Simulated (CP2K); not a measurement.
# Inner-shell spectrum of acrylic acid

Aim: the absorption lines of gas-phase acrylic acid (O K edge), atom by atom, and how they depend on functional, basis and the core-level correction.

Program: CP2K 2026.2. Level of theory: linear-response TDDFT with core-valence separation, all-electron GAPW. Results are calculated unless marked as measured.

### 1. Set-up

Bond lengths: C1–C2 1.339 Å, C2–C3 1.469 Å, C3–O4 1.342 Å, C3–O5 1.215 Å, C1–H6 1.087 Å, C1–H7 1.085 Å, C2–H8 1.083 Å, O4–H9 0.980 Å. Angles: C1–C2–C3 120.6°, C1–C2–H8 121.8°, C3–C2–H8 117.6°, C2–C1–H6 121.6°, C2–C1–H7 120.8°, H6–C1–H7 117.6°, C2–C3–O4 110.0°, C2–C3–O5 127.6°, O4–C3–O5 122.4°, C3–O4–H9 103.6°.

### 2. Geometry

The start structure is a rough guess, built from the bonding pattern.

run.inp reads:

```
&GLOBAL
  PROJECT mol
  RUN_TYPE GEO_OPT
  PRINT_LEVEL LOW
  PREFERRED_DIAG_LIBRARY SCALAPACK
&END GLOBAL
&MOTION
  &GEO_OPT
    OPTIMIZER BFGS
    MAX_ITER 60
    MAX_FORCE 6.0E-4
    MAX_DR 6.0E-3
    RMS_DR 3.0E-3
  &END GEO_OPT
&END MOTION
&FORCE_EVAL
  &DFT
    BASIS_SET_FILE_NAME BASIS_MOLOPT_UZH
    POTENTIAL_FILE_NAME POTENTIAL_UZH
    CHARGE 0
    &MGRID
      CUTOFF 320
      REL_CUTOFF 40
    &END MGRID
    &SCF
      EPS_SCF 1.0E-6
      MAX_SCF 60
    &END SCF
    &XC
      &XC_FUNCTIONAL PBE
      &END XC_FUNCTIONAL
    &END XC
  &END DFT
  &SUBSYS
    &CELL
      ABC 13 13 13
      PERIODIC XYZ
    &END CELL
    &TOPOLOGY
      &CENTER_COORDINATES
      &END CENTER_COORDINATES
    &END TOPOLOGY
    &COORD
      C    -1.552600   -0.200000   -0.225100
      C    -0.446500    0.369000    0.269700
      C     0.882400   -0.150800   -0.079500
      O     1.834100    0.573100    0.530000
      O     1.144100   -1.090400   -0.804800
      H    -1.502300   -1.055500   -0.893700
      H    -2.535200    0.181600    0.031000
      H    -0.492300    1.221300    0.936100
      H     2.668400    0.151800    0.236300
    &END COORD
    &KIND C
      BASIS_SET TZV2P-MOLOPT-PBE-GTH-q4
      POTENTIAL GTH-PBE-q4
    &END KIND
    &KIND O
      BASIS_SET TZV2P-MOLOPT-PBE-GTH-q6
      POTENTIAL GTH-PBE-q6
    &END KIND
    &KIND H
      BASIS_SET TZV2P-MOLOPT-PBE-GTH-q1
      POTENTIAL GTH-PBE-q1
    &END KIND
  &END SUBSYS
&END FORCE_EVAL
```

On the command line:

```sh
> OMP_NUM_THREADS=2 cp2k.psmp -i run.inp -o run.out
```

Numbers of over 12 decimals in the logs are rounded to 6 here.

The program printed:

```text
 [... set-up and first SCF ...]
    17 DIIS/Diag.  0.57E-06    1.2     0.00000037       -51.4807894205 -2.57E-12
  *** SCF run converged in    17 steps ***
  Electronic density on regular grids:        -27.9999999969        0.0000000031
  Core density on regular grids:               27.9999999985       -0.0000000015
  Total charge density on r-space grids:        0.0000000016
  Total charge density g-space grids:           0.0000000016
  Overlap energy of the core charge distribution:               2.37177e-06
[...]
Total charge density on r-space grids:        0.0000001150
  Total charge density g-space grids:           0.0000001150
  Overlap energy of the core charge distribution:               2.14613e-06
  Self energy of the core charge distribution:               -128.703698
  Core Hamiltonian energy:                                     38.091105
  Hartree energy:                                              52.721438
  Exchange-correlation energy:                                -13.591514
  Total energy:                                               -51.482666
 ENERGY| Total FORCE_EVAL ( QS ) energy [hartree]            -51.482666
```

Wall time 2.9 min (2 threads of Arm Neoverse V2, shared host); peak memory 1.1 GiB; 4.7 min of CPU time.

The optimisation converged. Bond lengths (Å): C1–C2 1.338, C2–C3 1.483, C3–O4 1.380, C3–O5 1.223, C–H 1.089, O–H 0.980.

### 3. O K edge, PBEh(45%), aug-cc-pVDZ

One atom of each bonding pattern is excited: O4 (bonded to C and H) and O5 (bonded to C).

run.inp reads:

```
&GLOBAL
  PROJECT mol
  RUN_TYPE ENERGY
  PRINT_LEVEL LOW
  PREFERRED_DIAG_LIBRARY SCALAPACK
&END GLOBAL
&FORCE_EVAL
  &DFT
    BASIS_SET_FILE_NAME EMSL_BASIS_SETS
    POTENTIAL_FILE_NAME POTENTIAL
    AUTO_BASIS RI_XAS MEDIUM
    CHARGE 0
    &MGRID
      CUTOFF 300
      REL_CUTOFF 50
      NGRIDS 5
    &END MGRID
    &QS
      METHOD GAPW
    &END QS
    &POISSON
      PERIODIC NONE
      PSOLVER WAVELET
    &END POISSON
    &SCF
      SCF_GUESS ATOMIC
      EPS_SCF 1.0E-07
      MAX_SCF 60
    &END SCF
    &XC
      &XC_FUNCTIONAL
        &HYB_GGA_XC_PBEH
          _BETA 0.45
        &END HYB_GGA_XC_PBEH
      &END XC_FUNCTIONAL
      &HF
        FRACTION 0.45
        &MEMORY
          MAX_MEMORY 3600
        &END MEMORY
      &END HF
    &END XC
    &XAS_TDP
      &DONOR_STATES
        DEFINE_EXCITED BY_INDEX
        ATOM_LIST 4 5
        STATE_TYPES 1s 1s
        N_SEARCH 5
        LOCALIZE
      &END DONOR_STATES
      TAMM_DANCOFF T
      N_EXCITED 30
      GRID O 150 200
      &KERNEL
        RI_REGION 3
        &XC_FUNCTIONAL
          &HYB_GGA_XC_PBEH
            _BETA 0.45
          &END HYB_GGA_XC_PBEH
        &END XC_FUNCTIONAL
        &EXACT_EXCHANGE
          FRACTION 0.45
        &END EXACT_EXCHANGE
      &END KERNEL
    &END XAS_TDP
    &LOCALIZE
    &END LOCALIZE
  &END DFT
  &SUBSYS
    &CELL
      ABC 14 14 14
      PERIODIC NONE
    &END CELL
    &TOPOLOGY
      &CENTER_COORDINATES
      &END CENTER_COORDINATES
    &END TOPOLOGY
    &COORD
      C    -1.568679   -0.209317   -0.238532
      C    -0.465844    0.359558    0.262311
      C     0.883619   -0.153822   -0.074509
      O     1.861190    0.595978    0.546803
      O     1.143836   -1.106103   -0.797281
      H    -1.493175   -1.067479   -0.907001
      H    -2.560062    0.169531    0.006970
      H    -0.510884    1.218955    0.930957
      H     2.710000    0.192698    0.270281
    &END COORD
    &KIND C
      BASIS_SET aug-cc-pVDZ
      POTENTIAL ALL
    &END KIND
    &KIND O
      BASIS_SET aug-cc-pVDZ
      POTENTIAL ALL
    &END KIND
    &KIND H
      BASIS_SET aug-cc-pVDZ
      POTENTIAL ALL
    &END KIND
  &END SUBSYS
&END FORCE_EVAL
```

The program printed:

```text
[banner, memory and clock lines left out]
 [... set-up lines ...]
 [... banner ...]
 TOTAL NUMBERS AND MAXIMUM NUMBERS
  Total number of            - Atomic kinds:                                   3
                             - Atoms:                                          9
                             - Shell sets:                                    60
                             - Shells:                                        65
                             - Primitive Cartesian functions:                113
                             - Cartesian basis functions:                    161
                             - Spherical basis functions:                    151
  Maximum angular momentum of the orbital basis functions:                     2
 SCF PARAMETERS         Density guess:                                    ATOMIC
                        max_scf:                                              60
                        max_scf_history:                                       0
                        max_diis:                                              4
                        eps_scf:                                        1.00E-07
                        eps_scf_history:                                0.00E+00
                        eps_diis:                                       1.00E-01
                        eps_eigval:                                     1.00E-05
                        level_shift [a.u.]:                             0.000000
                        Mixing method:                           DIRECT_P_MIXING
                        No outer SCF
 Extrapolation method: initial_guess
 Number of electrons:                                                         38
 Number of occupied orbitals:                                                 19
 Number of molecular orbitals:                                                19
 Number of orbital functions:                                                151
 Number of independent orbital functions:                                    151
 SCF WAVEFUNCTION OPTIMIZATION
  Step     Update method      Time    Convergence         Total energy    Change
     1 P_Mix/Diag. 0.40E+00    8.1     0.62032093      -267.9552665351 -2.68E+02
     2 P_Mix/Diag. 0.40E+00    2.7     0.35184709      -267.3814718620  5.74E-01
     3 P_Mix/Diag. 0.40E+00    2.8     0.18808379      -267.1347738862  2.47E-01
     4 P_Mix/Diag. 0.40E+00    3.1     0.09959543      -267.0245146483  1.10E-01
     5 DIIS/Diag.  0.60E-02    4.0     0.08779957      -266.9724406019  5.21E-02
     6 DIIS/Diag.  0.66E-02    2.9     0.03792032      -266.9151554992  5.73E-02
     7 DIIS/Diag.  0.19E-01    2.6     0.05678062      -266.9142118052  9.44E-04
     8 DIIS/Diag.  0.84E-03    2.6     0.00443564      -266.9152879272 -1.08E-03
     9 DIIS/Diag.  0.39E-03    2.6     0.00122310      -266.9152906567 -2.73E-06
    10 DIIS/Diag.  0.53E-04    2.7     0.00004628      -266.9152910776 -4.21E-07
    11 DIIS/Diag.  0.23E-04    2.7     0.00004498      -266.9152910843 -6.75E-09
    12 DIIS/Diag.  0.27E-04    2.7     0.00001199      -266.9152910851 -7.34E-10
    13 DIIS/Diag.  0.13E-04    2.6     0.00000897      -266.9152910854 -3.38E-10
    14 DIIS/Diag.  0.63E-05    2.6     0.00000278      -266.9152910855 -1.12E-10
    15 DIIS/Diag.  0.46E-05    2.6     0.00000199      -266.9152910855 -9.55E-12
    16 DIIS/Diag.  0.63E-06    2.6     0.00000032      -266.9152910855 -6.71E-12
    17 DIIS/Diag.  0.38E-06    2.6     0.00000037      -266.9152910855 -3.98E-13
    18 DIIS/Diag.  0.48E-06    2.7     0.00000013      -266.9152910855 -3.41E-13
    19 DIIS/Diag.  0.77E-07    2.7     0.00000004      -266.9152910855  2.84E-13
  *** SCF run converged in    19 steps ***
  Electronic density on regular grids:        -28.7105712366        9.2894287634
  Core density on regular grids:               38.0000000000       -0.0000000000
  Hard and soft densities (Lebedev):         -184.7598052703     -175.4703759252
  Total Rho_soft + Rho1_hard - Rho1_soft      -38.0000005817
  Total charge density (r-space):              -0.0000005817
  Total Rho_soft + Rho0_soft (g-space):        -0.0000006524
  Overlap energy of the core charge distribution:               8.42303e-06
  Self energy of the core charge distribution:               -238.800376
  Core Hamiltonian energy:                                    -33.198936
  Hartree energy:                                              80.221950
  Exchange-correlation energy:                                 -8.285111
  Hartree-Fock Exchange energy:                               -15.006095
  GAPW| Exc from hard and soft atomic rho1:                   -11.291613
  GAPW| local Eh = 1 center integrals:                        -40.555118
  Total energy:                                              -266.915291
  !===========================================================================!
  !                              XAS TDP                                      !
  !    Starting TDDFPT driven X-rays absorption spectroscopy calculations     !
  !===========================================================================!
  # Create and initialize the XAS_TDP environment
 LOCALIZE| The spread relative to a set of orbitals is computed
 LOCALIZE| Orbitals to be localized: Those with index between          1 and        5
 LOCALIZE| Spread defined by the Berry phase operator
 LOCALIZE| Optimal unitary transformation generated by Jacobi algorithm
  XAS_TDP| Reference calculation: Restricted Closed-Shell Kohn-Sham
  XAS_TDP| Tamm-Dancoff Approximation (TDA): On
  XAS_TDP| Transition Dipole Representation: VELOCITY
  XAS_TDP| EPS_PGF_XAS: 1.0E-05 (= EPS_PGF_ORB)
  XAS_TDP| EPS_FILTER: 1.0E-10
  XAS_TDP| Radial Grid(s) Info: Kind,  na,  nr
                                   O, 150, 200
  XAS_TDP| RI Region's Radius:  3.00 Ang
  XAS_TDP| XC Kernel Functional(s) used for the kernel:
 [... set-up lines ...]
  XAS_TDP| Exact Exchange Kernel: Yes
  EXACT_EXCHANGE| Scale: 0.450
  EXACT_EXCHANGE| Potential : Coulomb
  EXACT_EXCHANGE| EPS_SCREENING: 1.0E-08
  XAS_TDP| Overlap matrix occupation:  1.00
  # Localizing core orbitals for better identification
    Spread Functional     sum_in -w_i ln(|z_in|^2)    sum_in w_i(1-|z_in|^2)
                          sum_in w_i(1-|z_in|^2)/n
    Initial Spread (Berry) :                 0.6910503220        0.6895910237
                                             0.1379182047
    Localization by iterative Jacobi rotation
    Localization  for spin   1 converged in      2 iterations
    Spread Functional     sum_in -w_i ln(|z_in|^2)    sum_in w_i(1-|z_in|^2)
                          sum_in w_i(1-|z_in|^2)/n
    Total Spread (Berry) :                   0.4022286419        0.4019018740
                                             0.0803803748
  # Diagonalize localized MOs wrt the KS matrix in the subspace of each excited
    atom for better donor state identification.
  # Assign the relevant subset of the    5  lowest energy MOs to excited atoms
                    Associated    Associated        Distance to   MO spread (Ang^2)
  Spin  MO index    atom index     atom kind    MO center (Ang)   -w_i ln(|z_ij|^2)
     1         1             4             O          1.135E-04           1.498E-02
     1         2             5             O          1.299E-04           1.498E-02
  # Integrating the xc kernel on the atomic grids ...
      Excited atom, natoms in RI_REGION:
                 4                    6
                 5                    7
  # Computing the RI 3-center Coulomb integrals ...
  # Computing the RI 3-center Exchange integrals for batch    1(/   1) of 2 atoms of kind: O
  # Start of calculations for donor state of type 1s for atom   4 of kind O
    The following localized MO(s) have been associated with the donor state(s)
    based on the overlap with the components of a minimal STO basis:
                                             Spin   MO index     overlap(sum)
                                                1          1          0.99638
    The next best overlap for spin 1 is 0.00000 for MO with index    1
    Mulliken population analysis retricted to the associated MO(s) yields:
                                                  Spin  MO index     charge
                                                     1         1      0.997
    Calculations done:
    First singlet XAS excitation energy (eV):                530.013963
  # Start of calculations for donor state of type 1s for atom   5 of kind O
    The following localized MO(s) have been associated with the donor state(s)
    based on the overlap with the components of a minimal STO basis:
                                             Spin   MO index     overlap(sum)
                                                1          2          0.99591
    The next best overlap for spin 1 is 0.00000 for MO with index    1
    Mulliken population analysis retricted to the associated MO(s) yields:
                                                  Spin  MO index     charge
                                                     1         2      0.996
    Calculations done:
    First singlet XAS excitation energy (eV):                527.028219
  !===========================================================================!
  !     End of TDDFPT driven X-rays absorption spectroscopy calculations      !
  !===========================================================================!
 ENERGY| Total FORCE_EVAL ( QS ) energy [hartree]           -266.915291
```

Run time: 67 s. Hardware: 2 threads; peak memory 1.8 GiB; 1.8 min of CPU time.

151 basis functions. The leading line of an atom is its first one with 35 % of the strongest within 2.5 eV of its lowest line over the strength cut. The first lines with a strength over 0.0015, states within 0.01 eV together:

| atom | energy (eV) | states | strength, one atom |
| --- | --- | --- | --- |
| O4 (bonded to C and H) | 530.01 | 1 | 0.0134 |
|  | 531.42 | 1 | 0.0205 |
|  | 533.31 | 1 | 0.0048 |
|  | 533.94 | 1 | 0.0161 |
|  | 533.96 | 1 | 0.0042 |
|  | 534.06 | 1 | 0.0025 |
|  | 534.34 | 1 | 0.0043 |
| O5 (bonded to C) | 527.03 | 1 | 0.0337 |
|  | 531.16 | 1 | 0.0018 |
|  | 531.88 | 1 | 0.0029 |
|  | 531.94 | 1 | 0.0069 |
|  | 533.63 | 1 | 0.0025 |
|  | 533.99 | 1 | 0.0043 |
|  | 534.32 | 1 | 0.0016 |

On this uncorrected scale the thresholds (GW2X ionisation energy less its shift, from the run below) lie at O4 534.5 and O5 533.0 eV; lines above them are discretised continuum.

Broadened with Gaussians of full width 0.5 eV, alike atoms added (oscillator strength per eV; rows of zeros left out):

| E (eV) | sum | O4 | O5 |
| --- | --- | --- | --- |
| 526.50 | 0.003 | 0.000 | 0.003 |
| 526.75 | 0.027 | 0.000 | 0.027 |
| 527.00 | 0.062 | 0.000 | 0.062 |
| 527.25 | 0.037 | 0.000 | 0.037 |
| 527.50 | 0.005 | 0.000 | 0.005 |
| 529.50 | 0.001 | 0.001 | 0.000 |
| 529.75 | 0.012 | 0.012 | 0.000 |
| 530.00 | 0.025 | 0.025 | 0.000 |
| 530.25 | 0.014 | 0.014 | 0.000 |
| 530.50 | 0.002 | 0.002 | 0.000 |
| 530.75 | 0.001 | 0.000 | 0.001 |
| 531.00 | 0.008 | 0.005 | 0.003 |
| 531.25 | 0.031 | 0.028 | 0.003 |
| 531.50 | 0.039 | 0.036 | 0.004 |
| 531.75 | 0.025 | 0.012 | 0.013 |
| 532.00 | 0.018 | 0.001 | 0.017 |
| 532.25 | 0.007 | 0.000 | 0.007 |
| 532.50 | 0.002 | 0.000 | 0.002 |
| 532.75 | 0.003 | 0.000 | 0.002 |
| 533.00 | 0.006 | 0.003 | 0.003 |
| 533.25 | 0.011 | 0.009 | 0.002 |
| 533.50 | 0.015 | 0.010 | 0.005 |
| 533.75 | 0.037 | 0.028 | 0.009 |
| 534.00 | 0.055 | 0.044 | 0.011 |
| 534.25 | 0.034 | 0.026 | 0.008 |
| 534.50 | 0.021 | 0.016 | 0.005 |
| 534.75 | 0.024 | 0.020 | 0.004 |
| 535.00 | 0.027 | 0.025 | 0.002 |
| 535.25 | 0.026 | 0.019 | 0.007 |
| 535.50 | 0.034 | 0.014 | 0.020 |
| 535.75 | 0.029 | 0.010 | 0.019 |
| 536.00 | 0.026 | 0.012 | 0.014 |
| 536.25 | 0.022 | 0.011 | 0.010 |
| 536.50 | 0.012 | 0.006 | 0.006 |
| 536.75 | 0.013 | 0.004 | 0.009 |
| 537.00 | 0.026 | 0.011 | 0.016 |
| 537.25 | 0.040 | 0.018 | 0.022 |
| 537.50 | 0.034 | 0.015 | 0.019 |
| 537.75 | 0.025 | 0.009 | 0.017 |
| 538.00 | 0.025 | 0.007 | 0.018 |
| 538.25 | 0.017 | 0.005 | 0.012 |
| 538.50 | 0.010 | 0.005 | 0.005 |
| 538.75 | 0.005 | 0.004 | 0.001 |
| 539.00 | 0.008 | 0.005 | 0.003 |
| 539.25 | 0.015 | 0.006 | 0.009 |

(Continued in part 2 of 2.)

[Banner, clock and machine lines of the logs are left out without a mark of their own.]

[Logs are printed without paths, hosts, clocks, repeated set-up lines and the standing remarks that a program may print on its own settings, such as how far it seeks lower states.]

[Hosts, paths, dates, database ids (printed as entryN), source tags and the programs' standing remarks are cut or masked in the printed files.]
